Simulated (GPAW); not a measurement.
**WSi2N4 monolayer: simulated STM images**

What would a tunnelling microscope show on WSi2N4 monolayer?

Method: GPAW, PAW setups; layer in a repeated cell with vacuum, relaxation of atoms and in-plane cell, in the first sound run; inputs show where later runs differ, in GPAW 26.7.0.

### Step 1. The starting structure

The cell holds 7 atoms: 4 N, 2 Si and 1 W. Its edges and angles: a = 2.920 Å, b = 2.920 Å, c = 23.101 Å, α = 90.0°, β = 90.0°, γ = 120.0°. Vacuum lies along c.

Structure file:

```cif
data_structure
_symmetry_space_group_name_H-M 'P 1'
_symmetry_Int_Tables_number 1
_cell_length_a 2.9200
_cell_length_b 2.9200
_cell_length_c 23.1010
_cell_angle_alpha 90.000
_cell_angle_beta 90.000
_cell_angle_gamma 120.000
_cell_volume 170.58
loop_
_atom_site_label
_atom_site_type_symbol
_atom_site_fract_x
_atom_site_fract_y
_atom_site_fract_z
_atom_site_occupancy
N1 N 0.00000 0.00000 0.34631 1
Si2 Si 0.33333 0.66667 0.36663 1
N3 N 0.33333 0.66667 0.44238 1
W4 W 0.00000 0.00000 0.50000 1
N5 N 0.33333 0.66667 0.55762 1
Si6 Si 0.33333 0.66667 0.63337 1
N7 N 0.00000 0.00000 0.65370 1
```

### Step 2. Relaxing the atoms

Forces are removed first; all later runs use this geometry.

Input file run.py:

```python
import json
import numpy as np
from ase import Atoms
from ase.filters import FrechetCellFilter
from ase.optimize import BFGS
from gpaw import GPAW, PW

slab = Atoms(
    ['N', 'Si', 'N', 'W', 'N', 'Si', 'N'],
    positions=[
        [0.00000, 0.00000, 8.00000],
        [-0.00000, 1.68586, 8.46943],
        [-0.00000, 1.68586, 10.21943],
        [0.00000, 0.00000, 11.55051],
        [-0.00000, 1.68586, 12.88159],
        [-0.00000, 1.68586, 14.63159],
        [0.00000, 0.00000, 15.10102]],
    cell=[[2.92, 0.0, 0.0], [-1.46, 2.52879, 0.0], [0.0, 0.0, 23.101]],
    pbc=[True, True, True])

slab.calc = GPAW(mode=PW(600), xc='PBE', kpts={'size': (12, 12, 1), 'gamma': True},
                 occupations={'name': 'fermi-dirac', 'width': 0.05}, nbands='200%',
                 convergence={'density': 1e-05}, maxiter=200,
                 symmetry={'tolerance': 1e-3}, txt='slab.txt')
result = {}
# The in-plane cell is free; stress needs a cell that repeats along all three vectors
path = []
opt = BFGS(FrechetCellFilter(slab, mask=[1, 1, 0, 0, 0, 1]), maxstep=0.2)
opt.attach(lambda: path.append((slab.get_potential_energy(), slab.positions.tolist(), slab.get_forces().tolist())))
result['relaxed'] = bool(opt.run(fmax=0.02, steps=45))
result['path'] = path
result['cell'] = slab.cell.tolist()
print('in-plane lattice', slab.cell.cellpar().round(4)[[0, 1, 5]])
energy = slab.get_potential_energy()
fermi = slab.calc.get_fermi_level()
v = slab.calc.get_electrostatic_potential().mean((0, 1)) - fermi
n = slab.calc.get_pseudo_density().mean((0, 1))
L = slab.cell[2, 2]
z = np.arange(len(v)) * L / len(v)
low, high = slab.positions[:, 2].min(), slab.positions[:, 2].max()
below, above = np.interp([low - 5.8, high + 5.8], z, v)
slopes = [np.interp(x, z, np.gradient(v, z)) for x in (low - 5.8, high + 5.8)]
eps = np.array([[slab.calc.get_eigenvalues(k, s) for k in range(len(slab.calc.get_ibz_k_points()))]
                for s in range(slab.calc.get_number_of_spins())]) - fermi
top, bottom = eps[eps < 0].max(), eps[eps > 0].min()
dipole = slab.get_dipole_moment()[2]
print(f'energy {energy:.4f} eV, Fermi level {fermi:.4f} eV, dipole {dipole:.5f} e A')
print(f'potential 5.8 A off the faces, from the Fermi level: lower {below:.4f} eV, upper {above:.4f} eV')
print(f'slope of the potential there: lower {slopes[0]:.5f}, upper {slopes[1]:.5f} eV/A')
print(f'nearest levels on the mesh: {top:.4f} and {bottom:.4f} eV')
print('magnetic moment', round(slab.get_magnetic_moment(), 3))
result.update(energy=energy, fermi=fermi, dipole=dipole, below=below, above=above, slopes=slopes, edges=[top, bottom],
              z=z.tolist(), v=v.tolist(), n=n.tolist(), positions=slab.positions.tolist(),
              forces=slab.get_forces(apply_constraint=False).tolist(), moments=slab.get_magnetic_moments().tolist())
json.dump(result, open('result.json', 'w'))
```

Launch:

```console
OMP_NUM_THREADS=1 OPENBLAS_NUM_THREADS=1 python run.py
```

What it wrote:

```text
Step          Energy          fmax
BFGS:    0      -61.370717        1.987893
BFGS:    1      -61.482344        0.857329
BFGS:    2      -61.539281        0.470436
BFGS:    3      -61.538864        0.415127
BFGS:    4      -61.524629        0.293749
BFGS:    5      -61.515054        0.206553
BFGS:    6      -61.509411        0.043730
BFGS:    7      -61.509586        0.029050
BFGS:    8      -61.509658        0.033059
BFGS:    9      -61.509303        0.028726
BFGS:   10      -61.508355        0.023664
BFGS:   11      -61.507760        0.008464
in-plane lattice [  2.8793   2.8793 120.    ]
energy -61.5078 eV, Fermi level 2.3803 eV, dipole 0.00037 e A
potential 5.8 A off the faces, from the Fermi level: lower 4.1877 eV, upper 4.1860 eV
slope of the potential there: lower -0.00008, upper 0.00086 eV/A
nearest levels on the mesh: -1.2773 and 1.1994 eV
magnetic moment 0.0
```

Wall time 15 min (1 thread of Arm Neoverse V2, shared host); peak memory 0.53 GiB.

Numbers from this step:

```yaml
dipole_along_the_normal: 3.67e-4 e·Å
levels_nearest_the_fermi_level_on_the_mesh: -1.277, 1.199 eV from the Fermi level
```

The electrostatic potential energy of an electron (without an applied field's), less the Fermi level, planar mean oscillates, so the rows of the table below give means over windows of 1.11 Å about each position, cut where the curve ends. Its maxima inside the range that stand out by 2 % of the span (Å: eV): 9.6: -1.28, 10.7: -9.53, 12.4: -9.53, 13.5: -1.28. Its minima: 8.1: -24.5, 10.3: -14.2, 11.6: -30.8, 12.8: -14.2, 15.0: -24.5.

Electrostatic potential energy of an electron (without an applied field's), less the Fermi level, planar mean against z; means over each step:

| z (Å) | electrostatic potential energy of an electron (without an applied field's), less the Fermi level, planar mean (eV) |
| --- | --- |
| 0.56 | 4.19 |
| 1.67 | 4.19 |
| 2.77 | 4.19 |
| 3.88 | 4.19 |
| 4.99 | 4.18 |
| 6.10 | 4.06 |
| 7.21 | -0.986 |
| 8.32 | -21.2 |
| 9.43 | -4.86 |
| 10.54 | -12.0 |
| 11.65 | -24.1 |
| 12.76 | -9.90 |
| 13.87 | -7.30 |
| 14.98 | -19.9 |
| 16.09 | 1.56 |
| 17.20 | 4.12 |
| 18.31 | 4.18 |
| 19.42 | 4.18 |
| 20.53 | 4.19 |
| 21.64 | 4.19 |
| 22.75 | 4.19 |

Pseudo valence density, planar mean against z:

| z (Å) | pseudo valence density, planar mean (e/Å³) |
| --- | --- |
| 5 | 1.3e-4 |
| 6 | 0.00325 |
| 7 | 0.0953 |
| 8 | 0.890 |
| 9 | 0.271 |
| 10 | 0.631 |
| 11 | 0.812 |
| 12 | 0.953 |
| 13 | 0.707 |
| 14 | 0.254 |
| 15 | 0.885 |
| 16 | 0.138 |
| 17 | 0.00468 |
| 18 | 1.8e-4 |

The relaxation lowered the energy of the cell by 0.137 eV (energies extrapolated to zero smearing; the optimiser's log prints free energies). The largest force left on a free atom is 0.0085 eV/Å.

### Step 3. The slab's potential

With the geometry fixed, the planar mean of the potential gives the vacuum level on each side.

This step: GPAW, PAW setups; slab in vacuum (GPAW 26.7.0).

The cell differs from the one that the last finished run ended in (c 23.101 → 23.151 Å).

Input file run.py:

```python
import json
import numpy as np
from ase import Atoms
from ase.dft.stm import STM
from gpaw import GPAW, PW

slab = Atoms(
    ['N', 'Si', 'N', 'W', 'N', 'Si', 'N'],
    positions=[
        [-0.00000, -0.00000, 8.00000],
        [-0.00000, 1.66238, 8.53906],
        [-0.00000, 1.66238, 10.30198],
        [-0.00000, -0.00000, 11.57560],
        [-0.00000, 1.66238, 12.84923],
        [0.00000, 1.66238, 14.61214],
        [-0.00000, 0.00000, 15.15120]],
    cell=[[2.87934, -0.0, 0.0], [-1.43967, 2.49357, 0.0], [0.0, 0.0, 23.1512]],
    pbc=[True, True, False])

slab.calc = GPAW(mode=PW(500), xc='PBE', kpts={'size': (12, 12, 1), 'gamma': True},
                 occupations={'name': 'fermi-dirac', 'width': 0.05}, nbands='200%',
                 convergence={'density': 1e-05}, maxiter=200,
                 poissonsolver={'dipolelayer': 'xy'},
                 symmetry={'tolerance': 1e-3}, txt='slab.txt')
result = {}
energy = slab.get_potential_energy()
fermi = slab.calc.get_fermi_level()
v = slab.calc.get_electrostatic_potential().mean((0, 1)) - fermi
n = slab.calc.get_pseudo_density().mean((0, 1))
L = slab.cell[2, 2]
z = np.arange(len(v)) * L / len(v)
low, high = slab.positions[:, 2].min(), slab.positions[:, 2].max()
below, above = np.interp([low - 5.8, high + 5.8], z, v)
slopes = [np.interp(x, z, np.gradient(v, z)) for x in (low - 5.8, high + 5.8)]
eps = np.array([[slab.calc.get_eigenvalues(k, s) for k in range(len(slab.calc.get_ibz_k_points()))]
                for s in range(slab.calc.get_number_of_spins())]) - fermi
top, bottom = eps[eps < 0].max(), eps[eps > 0].min()
dipole = slab.get_dipole_moment()[2]
print(f'energy {energy:.4f} eV, Fermi level {fermi:.4f} eV, dipole {dipole:.5f} e A')
print(f'potential 5.8 A off the faces, from the Fermi level: lower {below:.4f} eV, upper {above:.4f} eV')
print(f'slope of the potential there: lower {slopes[0]:.5f}, upper {slopes[1]:.5f} eV/A')
print(f'nearest levels on the mesh: {top:.4f} and {bottom:.4f} eV')
print('magnetic moment', round(slab.get_magnetic_moment(), 3))
result.update(energy=energy, fermi=fermi, dipole=dipole, below=below, above=above, slopes=slopes, edges=[top, bottom],
              z=z.tolist(), v=v.tolist(), n=n.tolist(), positions=slab.positions.tolist(),
              forces=slab.get_forces(apply_constraint=False).tolist(), moments=slab.get_magnetic_moments().tolist())

# Images need the states of the whole zone, up to time reversal
slab.calc = slab.calc.fixed_density(symmetry={'point_group': False}, txt='states.txt', nbands='320%',
                                    convergence={'bands': 'CBM+2.3'})
stm = STM(slab)
result['stm'] = []
for bias in [-1.5, 2.0]:
    height = high + 3.5
    current = stm.get_averaged_current(bias, height)
    x, y, h = stm.scan(bias, current)
    i, f = divmod(height / L * stm.ldos.shape[2], 1)
    I = abs((1 - f) * stm.ldos[:, :, int(i)] + f * stm.ldos[:, :, int(i) + 1])
    print(f'bias {bias} V: mean current at 3.5 A {current:.4e}, corrugation {np.ptp(h):.4f} A')
    result['stm'].append(dict(bias=bias, current=current, h=(h - high).tolist(), I=I.tolist()))
json.dump(result, open('result.json', 'w'))
```

What it wrote:

```text
energy -59.7462 eV, Fermi level 2.2124 eV, dipole 0.00007 e A
potential 5.8 A off the faces, from the Fermi level: lower 4.3467 eV, upper 4.3455 eV
slope of the potential there: lower -0.00114, upper 0.00114 eV/A
nearest levels on the mesh: -1.1027 and 1.3462 eV
magnetic moment 0.0
bias -1.5 V: mean current at 3.5 A 5.4843e-07, corrugation 0.0936 A
bias 2.0 V: mean current at 3.5 A 2.0535e-05, corrugation 0.0775 A
```

Wall time 4 min (1 thread); peak memory 0.73 GiB.

Numbers from this step:

| Quantity | Value |
| --- | --- |
| dipole along the normal | 7.36e-5 e·Å |
| levels nearest the Fermi level on the mesh | -1.103, 1.346 eV from the Fermi level |
| upper work function | 4.345 eV |
| lower work function | 4.347 eV |
| corrugation -1.5 | 0.09364 Å |
| corrugation 2 | 0.07750 Å |
| upper ionisation energy | 5.448 eV |

The electrostatic potential energy of an electron (without an applied field's), less the Fermi level, planar mean oscillates, so the rows of the table below give means over windows of 1.06 Å about each position, cut where the curve ends. Its maxima inside the range that stand out by 2 % of the span (Å: eV): 9.6: -1.09, 10.7: -9.36, 12.4: -9.36, 13.5: -1.09. Its minima: 8.1: -24.4, 10.3: -14.3, 11.6: -30.6, 12.8: -14.3, 15.0: -24.4.

The electrostatic potential energy of an electron (without an applied field's), less the Fermi level, planar mean by z; means over each step:

| z (Å) | electrostatic potential energy of an electron (without an applied field's), less the Fermi level, planar mean (eV) |
| --- | --- |
| 0.53 | 4.35 |
| 1.59 | 4.35 |
| 2.65 | 4.35 |
| 3.71 | 4.34 |
| 4.77 | 4.34 |
| 5.83 | 4.29 |
| 6.89 | 2.77 |
| 7.95 | -16.8 |
| 9.01 | -11.5 |
| 10.07 | -7.53 |
| 11.13 | -19.5 |
| 12.19 | -16.5 |
| 13.25 | -6.04 |
| 14.31 | -14.9 |
| 15.37 | -13.1 |
| 16.43 | 3.45 |
| 17.49 | 4.31 |
| 18.55 | 4.34 |
| 19.61 | 4.34 |
| 20.67 | 4.35 |
| 21.73 | 4.35 |
| 22.79 | 4.35 |

The pseudo valence density, planar mean by z:

z (Å), pseudo valence density, planar mean (e/Å³) and a bar:
```
      5.0       0.00 
      5.5       0.00 
      6.0       0.00 
      6.5       0.02 
      7.0       0.09 ##
      7.5       0.44 ########
      8.0       0.88 ###############
      8.5       0.57 ##########
      9.0       0.28 #####
      9.5       0.28 #####
     10.0       0.62 ###########
     10.5       0.79 ##############
     11.0       0.77 #############
     11.5       1.73 ##############################
     12.0       1.01 ##################
     12.5       0.76 #############
     13.0       0.71 ############
     13.5       0.34 ######
     14.0       0.25 ####
     14.5       0.43 #######
     15.0       0.88 ###############
     15.5       0.62 ###########
     16.0       0.15 ###
     16.5       0.03 
     17.0       0.01 
     17.5       0.00 
     18.0       0.00 
     18.5       0.00
```

Tip height over the top atom over a1 and a2. Sample bias -1.5 V, constant current at the mean current 3.5 Å over the top atom.

Values in Å, 15 rows by 15 columns:
```
3.478 3.498 3.518 3.521 3.488 3.482 3.500 3.507 3.500 3.482 3.488 3.521 3.518 3.498 3.478
3.508 3.518 3.534 3.518 3.482 3.505 3.511 3.511 3.505 3.482 3.518 3.534 3.518 3.508 3.507
3.519 3.521 3.518 3.492 3.548 3.528 3.519 3.528 3.548 3.492 3.518 3.521 3.519 3.530 3.530
3.492 3.488 3.482 3.548 3.536 3.513 3.513 3.536 3.548 3.482 3.488 3.492 3.512 3.551 3.512
3.473 3.482 3.505 3.528 3.513 3.505 3.513 3.528 3.505 3.482 3.473 3.464 3.475 3.475 3.464
3.493 3.500 3.511 3.519 3.513 3.513 3.519 3.511 3.500 3.493 3.481 3.475 3.499 3.475 3.481
3.514 3.507 3.511 3.528 3.536 3.528 3.511 3.507 3.514 3.506 3.494 3.496 3.496 3.494 3.506
3.514 3.500 3.505 3.548 3.548 3.505 3.500 3.514 3.514 3.498 3.487 3.486 3.487 3.498 3.514
3.493 3.482 3.482 3.492 3.482 3.482 3.493 3.506 3.498 3.485 3.480 3.480 3.485 3.498 3.506
3.473 3.488 3.518 3.518 3.488 3.473 3.481 3.494 3.487 3.480 3.478 3.480 3.487 3.494 3.481
3.492 3.521 3.534 3.521 3.492 3.464 3.475 3.496 3.486 3.480 3.480 3.486 3.496 3.475 3.464
3.519 3.518 3.518 3.519 3.512 3.475 3.499 3.496 3.487 3.485 3.487 3.496 3.499 3.475 3.512
3.508 3.498 3.508 3.530 3.551 3.475 3.475 3.494 3.498 3.498 3.494 3.475 3.475 3.551 3.529
3.478 3.478 3.507 3.530 3.512 3.464 3.481 3.506 3.514 3.506 3.481 3.464 3.512 3.529 3.507
3.457 3.478 3.508 3.519 3.492 3.473 3.493 3.514 3.514 3.493 3.473 3.492 3.519 3.508 3.478
```
Columns: a1 from 0 to 0.933; rows upwards: a2 from 0 to 0.933.

Local density of states summed over the bias window over a1 and a2. Sample bias -1.5 V, constant height 3.5 Å over the top atom.

Ten even steps from '0' (4.57 × 1e-7 arbitrary) to '9' (5.92 × 1e-7 arbitrary):
```
369855676558963
899767777679987
987678887678999
656798897656787
457887887544664
667888876645654
877898778766667
867777689644469
656665676322367
457754464212464
689864564224654
999976664346667
868986566665689
337974479744797
038964688646983
```
Columns: a1 from 0 to 0.933; rows upwards: a2 from 0 to 0.933.

Tip height over the top atom over a1 and a2. Sample bias 2 V, constant current at the mean current 3.5 Å over the top atom.

Values in Å, 15 rows by 15 columns:
```
3.493 3.506 3.515 3.514 3.507 3.503 3.508 3.513 3.508 3.503 3.507 3.514 3.515 3.506 3.493
3.505 3.515 3.517 3.514 3.510 3.510 3.515 3.515 3.510 3.510 3.514 3.517 3.515 3.505 3.497
3.511 3.514 3.514 3.516 3.518 3.520 3.521 3.520 3.518 3.516 3.514 3.514 3.511 3.501 3.501
3.509 3.507 3.510 3.518 3.525 3.530 3.530 3.525 3.518 3.510 3.507 3.509 3.502 3.494 3.502
3.503 3.503 3.510 3.520 3.530 3.534 3.530 3.520 3.510 3.503 3.503 3.500 3.489 3.489 3.500
3.501 3.508 3.515 3.521 3.530 3.530 3.521 3.515 3.508 3.501 3.495 3.485 3.478 3.485 3.495
3.503 3.513 3.515 3.520 3.525 3.520 3.515 3.513 3.503 3.490 3.480 3.471 3.471 3.480 3.490
3.503 3.508 3.510 3.518 3.518 3.510 3.508 3.503 3.489 3.476 3.468 3.464 3.468 3.476 3.489
3.501 3.503 3.510 3.516 3.510 3.503 3.501 3.490 3.476 3.466 3.460 3.460 3.466 3.476 3.490
3.503 3.507 3.514 3.514 3.507 3.503 3.495 3.480 3.468 3.460 3.456 3.460 3.468 3.480 3.495
3.509 3.514 3.517 3.514 3.509 3.500 3.485 3.471 3.464 3.460 3.460 3.464 3.471 3.485 3.500
3.511 3.515 3.515 3.511 3.502 3.489 3.478 3.471 3.468 3.466 3.468 3.471 3.478 3.489 3.502
3.505 3.506 3.505 3.501 3.494 3.489 3.485 3.480 3.476 3.476 3.480 3.485 3.489 3.494 3.501
3.493 3.493 3.497 3.501 3.502 3.500 3.495 3.490 3.489 3.490 3.495 3.500 3.502 3.501 3.497
3.486 3.493 3.505 3.511 3.509 3.503 3.501 3.503 3.503 3.501 3.503 3.509 3.511 3.505 3.493
```
Columns: a1 from 0 to 0.933; rows upwards: a2 from 0 to 0.933.

Local density of states summed over the bias window over a1 and a2. Sample bias 2 V, constant height 3.5 Å over the top atom.

Values in units of 1e-5 arbitrary, 15 rows by 15 columns:
```
2.0 2.1 2.1 2.1 2.1 2.1 2.1 2.1 2.1 2.1 2.1 2.1 2.1 2.1 2.0
2.1 2.1 2.1 2.1 2.1 2.1 2.1 2.1 2.1 2.1 2.1 2.1 2.1 2.1 2.0
2.1 2.1 2.1 2.1 2.1 2.1 2.1 2.1 2.1 2.1 2.1 2.1 2.1 2.1 2.1
2.1 2.1 2.1 2.1 2.2 2.2 2.2 2.2 2.1 2.1 2.1 2.1 2.1 2.0 2.1
2.1 2.1 2.1 2.1 2.2 2.2 2.2 2.1 2.1 2.1 2.1 2.1 2.0 2.0 2.1
2.1 2.1 2.1 2.1 2.2 2.2 2.1 2.1 2.1 2.1 2.0 2.0 2.0 2.0 2.0
2.1 2.1 2.1 2.1 2.2 2.1 2.1 2.1 2.1 2.0 2.0 2.0 2.0 2.0 2.0
2.1 2.1 2.1 2.1 2.1 2.1 2.1 2.1 2.0 2.0 1.9 1.9 1.9 2.0 2.0
2.1 2.1 2.1 2.1 2.1 2.1 2.1 2.0 2.0 1.9 1.9 1.9 1.9 2.0 2.0
2.1 2.1 2.1 2.1 2.1 2.1 2.0 2.0 1.9 1.9 1.8 1.9 1.9 2.0 2.0
2.1 2.1 2.1 2.1 2.1 2.1 2.0 2.0 1.9 1.9 1.9 1.9 2.0 2.0 2.1
2.1 2.1 2.1 2.1 2.1 2.0 2.0 2.0 1.9 1.9 1.9 2.0 2.0 2.0 2.1
2.1 2.1 2.1 2.1 2.0 2.0 2.0 2.0 2.0 2.0 2.0 2.0 2.0 2.0 2.1
2.0 2.0 2.0 2.1 2.1 2.1 2.0 2.0 2.0 2.0 2.0 2.1 2.1 2.1 2.0
2.0 2.0 2.1 2.1 2.1 2.1 2.1 2.1 2.1 2.1 2.1 2.1 2.1 2.1 2.0
```
Columns: a1 from 0 to 0.933; rows upwards: a2 from 0 to 0.933.

Force by atom:

| atom | x (eV/Å) | y (eV/Å) | z (eV/Å) | size |
| --- | --- | --- | --- | --- |
| N1 | 0.000 | 0.000 | -0.186 | 0.186 |
| Si2 | 0.000 | 0.000 | 0.040 | 0.040 |
| N3 | 0.000 | 0.000 | 0.047 | 0.047 |
| W4 | 0.000 | 0.000 | 0.000 | 0.000 |
| N5 | 0.000 | 0.000 | -0.047 | 0.047 |
| Si6 | 0.000 | 0.000 | -0.040 | 0.040 |
| N7 | 0.000 | 0.000 | 0.186 | 0.186 |

The layer is gapped, so the Fermi level lies somewhere inside the gap, set by smearing and numerics, and these work functions are no property of the material; the band edges below the vacuum level are. The potential is flat to 0.001 eV/Å where it is read, so the vacuum is wide enough.

### Step 4. Results

```yaml
work_function_both_faces_fermi_level_placed_in_the_gap_by_the_smearing: 4.35 eV
ionisation_energy_from_the_upper_face_highest_filled_level_on_the_mesh: 5.45 eV
electron_affinity_from_the_upper_face_lowest_empty_kohn_sham_level_on_the_mesh: 3.00 eV
dipole_along_the_normal: 7.4e-5 e Å, near the numerical noise
corrugation_at_minus_1p5_v: 0.0936 Å as printed, 0.040 Å or less without short-wave noise
corrugation_at_2_v: 0.0775 Å
```

**Reading.** At -1.5 V GPAW's map carries short-wave noise, which can't be real at this height: without waves under 1.5 Å it spans 0.040 Å against 0.094 Å printed. The reading below uses the filtered value, which may still be too high. The corrugation at constant current is largest at 2 V, where the tip height varies by 0.078 Å over the cell. Negative sample bias images filled states, positive bias empty ones. The levels nearest the Fermi level on the mesh lie 2.45 eV apart, so the slab is gapped there: the smearing puts the Fermi level inside the gap, and from either face the ionisation energy is the work function plus 1.1 eV. Both are Kohn-Sham levels on the mesh, and semilocal gaps are too small, so the affinity tends to come out too large and the ionisation energy too small. The images are of Tersoff-Hamann type: an s-wave tip, no tip-sample forces, heights closer than in a microscope. With elements this heavy, spin-orbit coupling can move band edges by tenths of an eV. Biases count from a Fermi level whose place in the gap is arbitrary, so only their reach past the band edges has a meaning. The layer's cell and atoms come from the relaxation; spin-orbit coupling and temperature are left out.

[Logs are printed without paths, hosts, clocks, repeated set-up lines and the standing remarks that a program may print on its own settings, such as how far it seeks lower states.]

[Hosts, paths, dates, database ids (printed as entryN), source tags and the programs' standing remarks are cut or masked in the printed files.]
